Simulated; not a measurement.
# Simulated STM of Ag(100)-(2x1)-Fe surface alloy, part 2 of 5

What would an STM show on Ag(100)-(2x1)-Fe surface alloy at several biases?

Plane-wave DFT, PBE, built-in PAW (the session's first sound run).

So far, work function, upper face (eV): step 2 (relaxation) 4.20.

**3. Images and spectra**

This step: plane-wave DFT, PBE, built-in PAW; Tersoff-Hamann images.

In the Tersoff-Hamann model the current follows the density of the states between the Fermi level and the bias, at the tip's place. That density is a faint tail, so the mesh is dense, empty bands are added and converged tightly, and narrow windows give the spectrum.

The input, input.yaml:

```yaml
crystal:
  lattice:
    - [5.7841334701, 0.0, 0.0]
    - [0.0, 2.8920667351, 0.0]
    - [0.0, 0.0, 23.435]
  atoms:
    - { symbol: Ag, position: [0.25, 0.5, 0.3627053552] }
    - { symbol: Ag, position: [0.75, 0.5, 0.3627053552] }
    - { symbol: Ag, position: [0.0, 0.0, 0.4499679966] }
    - { symbol: Ag, position: [0.5, 0.0, 0.4499679966] }
    - { symbol: Ag, position: [0.2495232874, 0.5, 0.5406222097] }
    - { symbol: Ag, position: [0.7504767126, 0.5, 0.5406222097] }
    - { symbol: Ag, position: [0.0, 0.0, 0.6292300709] }
    - { symbol: Fe, position: [0.5, 0.0, 0.6186395851], spin: 3.0 }
magnetization:
  spin_polarized: true
kpoints:
  mp_grid: { grid: [10, 20, 1] }
hamiltonian:
  xc: pbe
scf:
  occupations: { method: fermi_dirac, width: 0.05 }
  convergence: { dr2_threshold: 1.0e-09 }
  n_extra_bands: 18
efield:
  axis: 3
  dipole_correction: true
  ramp_position: 0.97
  ramp_width: 0.06
output:
  band_densities:
    - { e_range: [-0.3, 0] }
    - { e_range: [-1.0, 0] }
    - { e_range: [-2.0, 0] }
    - { e_range: [0, 0.3] }
    - { e_range: [0, 1.0] }
    - { e_range: [0, 2.0] }
    - { e_range: [-2.0, -1.8] }
    - { e_range: [-1.8, -1.6] }
    - { e_range: [-1.6, -1.4] }
    - { e_range: [-1.4, -1.2] }
    - { e_range: [-1.2, -1.0] }
    - { e_range: [-1.0, -0.8] }
    - { e_range: [-0.8, -0.6] }
    - { e_range: [-0.6, -0.4] }
    - { e_range: [-0.4, -0.2] }
    - { e_range: [-0.2, 0.0] }
    - { e_range: [0.0, 0.2] }
    - { e_range: [0.2, 0.4] }
    - { e_range: [0.4, 0.6] }
    - { e_range: [0.6, 0.8] }
    - { e_range: [0.8, 1.0] }
    - { e_range: [1.0, 1.2] }
    - { e_range: [1.2, 1.4] }
    - { e_range: [1.4, 1.6] }
    - { e_range: [1.6, 1.8] }
    - { e_range: [1.8, 2.0] }
  band_residual_tolerance: 0.0001
  dos: { projected: true, e_range: [-5, 4] }
  write_potential: true
  write_density: true
  volumetric_format: npy
```

Started as:

```console
dft run input.yaml --threads 4 --pin off --max-ram 12288MiB --backend cpu --events-out ev --progress --plain --runs-dir out
```

Numbers of over 12 decimals in the logs are rounded to 6 here.

Output:

```text
[...]
Crystal: 8 atoms, lattice volume = 392.023 Å³
Basis set: ecut = 420 eV, 7657 PW (Γ)
Bands: 93, of which v1, the nominal top of the filled ones, is band 75 counted from 1 (74 counted from 0)
Symmetry: 4 space group operations
k-points: 66 of 200
[...]
Starting moments: Σ|m| = 3 μB on 1 of 8 sites
[...]
SCF iter   1: F=—  HF=-57611.974613 eV  |F-HF|=—  |Δ(HF+E_count)|=         —  Δρ=2.23e-2 (↑2.23e-2 ↓2.10e-2)  dr2=1.15e1  dr2_m=1.07e-1  M=2.930 μB ∫|m|=3.205 μB  β_m=1.00  ethr=3.10e-3  p=0.000 e·Å  D=7.54e-7 V/Å  ΔV_dip=-0.00 eV  dr2_dipole=9.22e-1  V_vac-E_F(+/−)=4.85/4.85 eV  ⟨swp⟩=7.2  Hψ=50810  notcnv=0  defer=379
[...]
SCF iter  21: F=-57610.972901 eV  HF=-57610.972901 eV  |F-HF|=1.67e-10  |Δ(HF+E_count)|=  6.55e-11  Δρ=8.06e-8 (↑1.93e-8 ↓8.06e-8)  dr2=2.37e-11  dr2_m=6.06e-12  M=3.113 μB ∫|m|=3.460 μB  ethr=1.00e-12  p=0.004 e·Å  D=1.78e-3 V/Å  ΔV_dip=-0.04 eV  dr2_dipole=4.36e-12  V_vac-E_F(+/−)=4.20/4.25 eV  ⟨swp⟩=16.9  Hψ=50878  notcnv=0
SCF 1 converged in 21 iterations: F = -57610.972901 eV  dr2 = 2.37e-11
[...]
Symmetry: 2 space group operations
k-points: 66 of 200 (time reversal used)
[...]
SCF iter   1: F=—  HF=-57610.972901 eV  |F-HF|=—  |Δ(HF+E_count)|=         —  Δρ=8.12e-8 (↑2.05e-8 ↓8.12e-8)  dr2=2.46e-11  dr2_m=6.15e-12  M=3.113 μB ∫|m|=3.460 μB  ethr=1.00e-12  p=0.004 e·Å  D=1.78e-3 V/Å  ΔV_dip=-0.04 eV  dr2_dipole=4.44e-12  V_vac-E_F(+/−)=4.20/4.25 eV  ⟨swp⟩=1.0  Hψ=46330  notcnv=0
efield: sawtooth ramp at fractional position 0.9700 (kept from the solve that this one continues, or follows in the run), width 0.0600; the density the first Hamiltonian is built on has a dipole p = 0.004 e·Å; the dipole correction subtracts the counter field D = 1.78e-3 V/Å, which shifts the + side's vacuum level by -0.04 eV against the − side's; the planar-averaged density in the ramp window peaks in size at 2.9e-6 e/Å³
[...]
SCF iter   2: F=—  HF=-57610.977350 eV  |F-HF|=—  |Δ(HF+E_count)|=   4.45e-3  Δρ=1.91e-4 (↑1.91e-4 ↓1.58e-4)  dr2=1.14e-4  dr2_m=7.79e-5  M=3.111 μB ∫|m|=3.450 μB  ethr=6.71e-7  p=0.004 e·Å  D=1.98e-3 V/Å  ΔV_dip=-0.05 eV  dr2_dipole=1.12e-5  V_vac-E_F(+/−)=4.20/4.25 eV  ⟨swp⟩=1.3  Hψ=47802  notcnv=0
[...]
SCF iter   8: F=-57610.978080 eV  HF=-57610.978080 eV  |F-HF|=2.33e-10  |Δ(HF+E_count)|=  5.82e-11  Δρ=5.35e-8 (↑1.43e-8 ↓5.35e-8)  dr2=2.85e-11  dr2_m=3.03e-12  M=3.107 μB ∫|m|=3.441 μB  ethr=1.00e-12  p=0.004 e·Å  D=1.85e-3 V/Å  ΔV_dip=-0.04 eV  dr2_dipole=4.70e-12  V_vac-E_F(+/−)=4.20/4.25 eV  ⟨swp⟩=1.5  Hψ=25292  notcnv=0
SCF 2 converged in 8 iterations: F = -57610.978080 eV  dr2 = 2.85e-11
[...]
SCF iter   2: F=-57610.978080 eV  HF=-57610.978080 eV  |F-HF|=4.37e-11  |Δ(HF+E_count)|=  7.28e-11  Δρ=3.23e-8 (↑2.81e-8 ↓3.23e-8)  dr2=2.98e-11  dr2_m=7.53e-14  M=3.107 μB ∫|m|=3.441 μB  ethr=1.00e-12  p=0.004 e·Å  D=1.85e-3 V/Å  ΔV_dip=-0.04 eV  dr2_dipole=4.70e-12  V_vac-E_F(+/−)=4.20/4.25 eV  ⟨swp⟩=9.9  Hψ=30437  notcnv=0
SCF 3 converged in 2 iterations: F = -57610.978080 eV  dr2 = 2.98e-11
[...]
SCF iter   3: F=—  HF=-57610.977924 eV  |F-HF|=—  |Δ(HF+E_count)|=   6.66e-5  Δρ=1.70e-4 (↑3.57e-5 ↓1.70e-4)  dr2=3.57e-4  dr2_m=2.66e-5  M=3.108 μB ∫|m|=3.440 μB  ethr=6.71e-7  p=0.003 e·Å  D=1.37e-3 V/Å  ΔV_dip=-0.03 eV  dr2_dipole=1.65e-4  V_vac-E_F(+/−)=4.21/4.24 eV  ⟨swp⟩=1.0  Hψ=34277  notcnv=0
an SCF along what the orbitals of the run's state read of its open shells (or to have them read: on a GPU, or by another smearing), with 2 of the crystal's symmetry operations given up, reached no lower state that the run goes on to. This is no proof of a minimum
[...]
SCF converged after 2 iterations
Magnetization: 3.1071 μB (76.0536 up, 72.9464 down)
Absolute magnetization: 3.4439 μB (∫|ρ↑−ρ↓|, with the PAW one-centre terms)
[...]
Per-site moments (μB) at R_I (Å): [(-0.000997322, 1.192978), (-0.000997322, 1.192978), (-0.00427272, 1.192978), (-0.00280179, 1.192978), (0.00660317, 1.132147), (0.00660317, 1.132147), (-0.000763017, 1.192978), (3.071640, 1.132147)]
Free energy (F): -57610.978080 eV
[...]
Internal energy: -57610.940110 eV  (E = F + TS)
E sigma→0 (E₀):  -57610.959095 eV
Entropy (-TS):   -0.037970 eV (-4.746 meV/atom)
Fermi energy:    3.091663 eV
Dipole field:    D = 0.001856 V/Å  (p = 0.004020 e·Å, saw-weighted, corrected)
Work function:   Φ+ = 4.2041 eV   Φ− = 4.2476 eV
[...]
--- Band table (eV; the first three rows and the last of 132) ---
  k-point 0 ↑: bands = [... 71 lower, 0.5293, 0.7977, 1.1116, 1.1286, 2.5731, 2.6634, 2.8854, 3.0478, ... 14 higher]
  k-point 1 ↑: bands = [... 71 lower, 0.6167, 0.7969, 1.0907, 1.0956, 2.6472, 2.7257, 2.9548, 3.1471, ... 14 higher]
  k-point 2 ↑: bands = [... 71 lower, 0.7911, 0.8292, 1.0060, 1.0627, 2.8388, 2.8909, 3.1531, 3.4278, ... 14 higher]
  k-point 65 ↓: bands = [... 71 lower, 3.7610, 3.9385, 3.9789, 4.0843, 4.4582, 4.9188, 5.0304, 5.4101, ... 14 higher]
--- Band densities, each state counted as filled ---
  window                                       electrons  max residual (eV)  cut levels
  e_range: [-0.3, 0]                 0.365000 + 1.285000             5.3e-6           0
  e_range: [-1, 0]                   1.055000 + 2.770000             5.3e-6           0
  e_range: [-2, 0]                   2.700000 + 3.885000             5.3e-6           0
  e_range: [0, 0.3]                  0.350000 + 1.000000             8.5e-6           0
  e_range: [0, 1]                    1.380000 + 3.365000             8.5e-6           0
  e_range: [0, 2]                    2.655000 + 5.295000             2.2e-5           0
  e_range: [-2, -1.8]                0.670000 + 0.150000             1.8e-6           0
  e_range: [-1.8, -1.6]              0.315000 + 0.270000             1.8e-6           0
  e_range: [-1.6, -1.4]              0.240000 + 0.185000             1.6e-6           0
  e_range: [-1.4, -1.2]              0.190000 + 0.270000             1.8e-6           0
  e_range: [-1.2, -1]                0.230000 + 0.240000             1.8e-6           0
  e_range: [-1, -0.8]                0.200000 + 0.225000             1.5e-6           0
  e_range: [-0.8, -0.6]              0.250000 + 0.325000             1.8e-6           0
  e_range: [-0.6, -0.4]              0.155000 + 0.605000             1.7e-6           0
  e_range: [-0.4, -0.2]              0.210000 + 0.685000             2.9e-6           0
  e_range: [-0.2, 0]                 0.240000 + 0.930000             5.3e-6           0
  e_range: [0, 0.2]                  0.240000 + 0.550000             8.5e-6           0
  e_range: [0.2, 0.4]                0.310000 + 0.665000             7.6e-6           0
  e_range: [0.4, 0.6]                0.265000 + 0.745000             4.9e-6           0
  e_range: [0.6, 0.8]                0.255000 + 0.760000             5.6e-6           0
  e_range: [0.8, 1]                  0.310000 + 0.645000             5.5e-6           0
  e_range: [1, 1.2]                  0.165000 + 0.605000             6.3e-6           0
  e_range: [1.2, 1.4]                0.280000 + 0.405000             1.8e-5           0
  e_range: [1.4, 1.6]                0.190000 + 0.330000             2.1e-5           0
  e_range: [1.6, 1.8]                0.285000 + 0.310000             2.2e-5           0
  e_range: [1.8, 2]                  0.355000 + 0.280000             1.3e-5           0
```

The job ended after 28 min (4 threads of Arm Neoverse V1, shared host; peak memory 9 GiB; 1.9 h of CPU time).

Numbers from this step:

| Quantity | Value |
| --- | --- |
| energy at zero smearing | -57610.9591 eV |
| total moment | 3.107 μB |
| site moments | -9.97e-4, -9.97e-4, -0.004273, -0.002802, 0.006603, 0.006603, -7.63e-4, 3.072 μB |
| work function, upper face | 4.204 eV |
| work function, lower face | 4.248 eV |
| dipole along the normal | 0.004020 e·Å |
| decay constant at -0.3 V | 1.084 Å⁻¹ |
| decay constant at -1 V | 1.130 Å⁻¹ |
| decay constant at -2 V | 1.165 Å⁻¹ |
| decay constant at +0.3 V | 1.027 Å⁻¹ |
| decay constant at +1 V | 1.003 Å⁻¹ |
| decay constant at +2 V | 0.9014 Å⁻¹ |
| step between the vacuum levels | -0.04348 eV |

Tip height over the top atom over a1 and a2. Constant current at the density 4.216e-04 e/Å^3, sample bias +0.3 V, tip polarisation 0.4 along the up spin.

Ten even steps from '_' (2.449 Å) to '@' (2.539 Å):
```
@@@@@@%%%%%%%%%%%%%%##%%%%%%%%%%%%%%@@@@
@@@@%%%%##%%%%%%%%%%##%%%%%%%%%%##%%%%@@
%%%%%%########%%%%######%%%%########%%%%
######******##################******####
****++++++****##############****++++++**
==========++++****######****++++========
----::::----==++**********++==----::::--
........::--==++++******++++==--::......
________..::--==++++**++++==--::..______
__________..--==++++++++++==--..________
__________..::--==++++++==--::..________
________....--====++++++====--....______
..........::--==++++++++++==--::........
----::::::----==++++++++++==----::::::--
======----====++++******++++====----====
****++++++++++**************++++++++++**
####**********************************##
%%%%######**##################**######%%
@@@@%%%%##########################%%%%@@
@@@@@@%%%%%%%%%%%%######%%%%%%%%%%%%@@@@
```
Columns: a1 from 0 to 0.95; rows upwards: a2 from 0 to 0.95.

Tip height over the top atom over a1 and a2. Constant current at the density 8.728e-05 e/Å^3, sample bias +1 V, tip polarisation 0.4 along the up spin.

Ten even steps from '0' (3.987 Å) to '9' (4.015 Å):
```
77654456899986544567
77654456899986544567
66543346789876433456
66533345789875433356
55432235688865322345
44322234678764322234
33211124677764211123
32210123567653210122
22100013567653100012
22100013566653100012
22100013566653100012
22100013566653100012
33210123567653210123
33211123567653211123
54322224677764222234
55432235678765322345
66543345788875433456
76543346789876433456
77654456799976544567
77654456899986544567
```
Columns: a1 from 0 to 0.95; rows upwards: a2 from 0 to 0.95.

Tip height over the top atom over a1 and a2. Constant current at the density 2.799e-04 e/Å^3, sample bias +2 V, tip polarisation 0.4 along the up spin.

Values in Å, 12 rows by 16 columns, each cell a mean:
```
4.052 4.046 4.033 4.017 3.997 3.984 3.977 3.974 3.973 3.974 3.978 3.986 4.002 4.020 4.036 4.048
4.049 4.044 4.031 4.014 3.995 3.982 3.975 3.971 3.971 3.972 3.976 3.984 4.000 4.017 4.034 4.045
4.046 4.040 4.027 4.011 3.991 3.979 3.972 3.968 3.967 3.969 3.972 3.980 3.997 4.014 4.030 4.042
4.042 4.036 4.023 4.006 3.987 3.975 3.968 3.964 3.963 3.964 3.968 3.977 3.992 4.009 4.026 4.038
4.039 4.033 4.020 4.003 3.984 3.972 3.965 3.961 3.960 3.962 3.966 3.974 3.989 4.006 4.022 4.034
4.037 4.031 4.018 4.001 3.982 3.970 3.963 3.960 3.959 3.960 3.964 3.972 3.987 4.004 4.021 4.033
4.038 4.032 4.019 4.002 3.983 3.971 3.963 3.960 3.959 3.960 3.964 3.972 3.988 4.005 4.021 4.034
4.040 4.034 4.021 4.004 3.985 3.973 3.966 3.962 3.961 3.963 3.967 3.974 3.990 4.007 4.024 4.036
4.044 4.038 4.025 4.008 3.989 3.976 3.969 3.966 3.964 3.966 3.970 3.978 3.994 4.011 4.028 4.040
4.048 4.042 4.029 4.012 3.993 3.981 3.973 3.970 3.969 3.970 3.974 3.982 3.998 4.015 4.032 4.044
4.051 4.045 4.032 4.015 3.996 3.984 3.976 3.973 3.972 3.973 3.977 3.985 4.001 4.018 4.035 4.047
4.052 4.047 4.034 4.017 3.997 3.985 3.977 3.974 3.974 3.975 3.978 3.986 4.002 4.020 4.036 4.048
```
Columns: a1 from 0 to 0.95; rows upwards: a2 from 0 to 0.95.

Tip height over the top atom over a1 and a2. Constant current at the density 1.593e-05 e/Å^3, sample bias -0.3 V.

Values in Å, 12 rows by 16 columns, each cell a mean:
```
4.030 4.028 4.023 4.014 4.002 3.991 3.982 3.976 3.974 3.977 3.984 3.993 4.005 4.015 4.024 4.029
4.028 4.025 4.019 4.011 3.999 3.989 3.980 3.974 3.972 3.975 3.982 3.991 4.003 4.012 4.020 4.026
4.023 4.021 4.015 4.007 3.996 3.987 3.979 3.974 3.972 3.975 3.980 3.988 3.999 4.008 4.016 4.021
4.017 4.015 4.010 4.003 3.993 3.986 3.979 3.975 3.974 3.976 3.980 3.987 3.996 4.004 4.011 4.016
4.014 4.011 4.007 4.000 3.992 3.986 3.981 3.977 3.976 3.978 3.981 3.987 3.994 4.002 4.008 4.012
4.012 4.010 4.006 4.000 3.993 3.987 3.983 3.980 3.979 3.980 3.983 3.988 3.995 4.001 4.006 4.010
4.013 4.011 4.007 4.002 3.995 3.989 3.985 3.982 3.981 3.982 3.986 3.990 3.997 4.003 4.008 4.011
4.016 4.014 4.010 4.005 3.998 3.992 3.987 3.983 3.982 3.984 3.987 3.993 4.000 4.006 4.011 4.015
4.021 4.019 4.015 4.008 4.000 3.994 3.988 3.984 3.982 3.984 3.989 3.995 4.003 4.009 4.016 4.020
4.027 4.025 4.020 4.013 4.003 3.995 3.988 3.982 3.981 3.983 3.989 3.996 4.006 4.014 4.021 4.025
4.030 4.028 4.023 4.015 4.004 3.995 3.986 3.981 3.979 3.982 3.988 3.996 4.007 4.016 4.024 4.028
4.032 4.029 4.023 4.015 4.004 3.993 3.984 3.979 3.977 3.979 3.986 3.995 4.007 4.017 4.025 4.030
```
Columns: a1 from 0 to 0.95; rows upwards: a2 from 0 to 0.95.

Density over a1 and a2. Constant height 4 Å over the top atom, sample bias -2 V, tip polarisation 0.4 along the up spin.

Ten even steps from '_' (3.28 × 1e-5 e/Å³) to '@' (4.49 × 1e-5 e/Å³):
```
@@@@%%##++==--....______....--==++##%%@@
@@@@%%##++==::..__________..::==++##%%@@
@@@@%%##++==::..__________..::==++##%%@@
@@@@%%##++==::..__________..::==++##%%@@
@@%%%%**++--::..__________..::--++**%%%%
@@%%##**++--::..__________..::--++**##%%
%%%%##**++--::..__________..::--++**##%%
%%%%##**==--::..__________..::--==**##%%
%%%%##**==--::..__________..::--==**##%%
%%%%##**==--::..__________..::--==**##%%
%%%%##**==--::..__________..::--==**##%%
%%%%##**++--::..__________..::--++**##%%
%%%%##**++--::..__________..::--++**##%%
@@%%##**++--::..__________..::--++**##%%
@@@@%%**++==::....______....::==++**%%@@
@@@@%%##++==::....______....::==++##%%@@
@@@@%%##++==--....______....--==++##%%@@
@@@@%%##++==--....______....--==++##%%@@
@@@@%%##**==--....______....--==**##%%@@
@@@@%%##**==--....______....--==**##%%@@
```
Columns: a1 from 0 to 0.95; rows upwards: a2 from 0 to 0.95.

The local density of states 4 A over the top atom by energy, zero at the Fermi level; values in e/(Å³ eV):

```
energy (eV)  mean over the cell  over Fe (atom 8)  over Ag (atom 7)
      -1.90              1.1e-5            1.1e-5            1.2e-5
      -1.70              1.0e-5            8.8e-6            1.3e-5
      -1.50              7.6e-6            6.6e-6            9.0e-6
      -1.30              1.1e-5            9.4e-6            1.4e-5
      -1.10              1.3e-5            9.5e-6            1.8e-5
      -0.90              1.2e-5            6.3e-6            1.8e-5
      -0.70              1.7e-5            1.2e-5            2.3e-5
      -0.50              2.7e-5            1.4e-5            4.0e-5
      -0.30              3.2e-5            2.2e-5            4.2e-5
      -0.10              6.0e-5            6.0e-5            6.1e-5
       0.10              6.6e-5            6.6e-5            6.4e-5
       0.30              8.2e-5            7.7e-5            8.6e-5
       0.50              1.0e-4            1.1e-4            9.6e-5
       0.70              7.9e-5            1.1e-4            5.9e-5
       0.90              1.1e-4            1.2e-4            1.2e-4
       1.10              8.2e-5            8.5e-5            8.4e-5
       1.30              1.8e-4            1.7e-4            1.9e-4
       1.50              1.7e-4            1.5e-4            2.1e-4
       1.70              2.8e-4            2.5e-4            3.2e-4
       1.90              2.8e-4            2.3e-4            3.4e-4
```

The spin polarisation of the vacuum states at 4 A by energy, zero at the Fermi level:

```
energy (eV)  mean over the cell  over Fe (atom 8)  over Ag (atom 7)
      -1.90               0.292             0.467             0.158
      -1.70             -0.0626             0.102            -0.163
      -1.50             0.00677             0.187            -0.140
      -1.30              0.0842             0.252           -0.0231
      -1.10             -0.0249             0.289            -0.183
      -0.90              -0.409            0.0319            -0.572
      -0.70              0.0390             0.558            -0.212
      -0.50              -0.576            -0.363            -0.636
      -0.30              -0.529            -0.322            -0.612
      -0.10               0.146             0.196             0.131
       0.10             0.00959            0.0683          -0.00729
       0.30              -0.117            -0.152           -0.0351
       0.50              -0.185            -0.293           -0.0728
       0.70              -0.174            -0.468             0.310
       0.90               0.286             0.194             0.348
       1.10              -0.771            -0.610            -0.944
       1.30               0.351             0.287             0.393
       1.50              -0.231            -0.256            -0.220
       1.70               0.382             0.420             0.350
       1.90              -0.425            -0.348            -0.473
```

States from -0.3 to 0 eV. Table of planar mean of the window's density by height over the top atom:

```
height over the top atom (Å)  planar mean of the window's density (e/Å³)
                        1.50                                     0.00275
                        1.75                                     0.00172
                        2.00                                     0.00106
                        2.25                                      6.4e-4
                        2.50                                      3.8e-4
                        2.75                                      2.3e-4
                        3.00                                      1.4e-4
                        3.25                                      8.0e-5
                        3.50                                      4.7e-5
                        3.75                                      2.7e-5
                        4.00                                      1.6e-5
                        4.25                                      9.2e-6
                        4.50                                      5.3e-6
                        4.75                                      3.1e-6
                        5.00                                      1.8e-6
                        5.25                                      1.0e-6
                        5.50                                      5.9e-7
                        5.75                                      3.4e-7
                        6.00                                      2.0e-7
                        6.25                                      1.1e-7
                        6.50                                      6.4e-8
                        6.75                                      3.7e-8
                        7.00                                      2.1e-8
```

Projected DOS per atom over height of the atomic layer and energy from the Fermi level. Layers: Ag2 Ag2 Ag2 FeAg from below.

Values in states/eV, 22 rows by 4 columns, each cell a mean:
```
0.19 0.13 0.12 0.23
0.26 0.16 0.13 0.25
0.23 0.11 0.12 0.21
0.11 0.12 0.11 0.21
0.12 0.14 0.13 0.20
0.15 0.16 0.16 0.29
0.16 0.18 0.17 0.71
0.19 0.21 0.21 1.22
0.22 0.21 0.22 1.32
0.25 0.20 0.23 1.29
0.27 0.20 0.24 1.41
0.25 0.18 0.22 0.56
0.25 0.20 0.20 0.39
0.26 0.21 0.22 0.47
0.24 0.22 0.33 1.80
0.32 0.28 0.36 1.75
1.09 0.89 0.78 2.13
4.73 4.09 2.45 2.16
4.08 3.00 2.60 2.49
4.21 2.32 2.78 3.07
3.40 3.60 3.61 1.98
2.75 2.62 3.47 1.81
```
Columns: height of the atomic layer (Å) from 8.5 to 14.6; rows upwards: energy from the Fermi level (eV) from -4.97 to 3.92.

(Part 2 of 5 ends here.)

[Logs are printed without paths, hosts, clocks, repeated set-up lines and the standing remarks that a program may print on its own settings, such as how far it seeks lower states.]

[Hosts, paths, dates, database ids (printed as entryN), source tags and the programs' standing remarks are cut or masked in the printed files.]
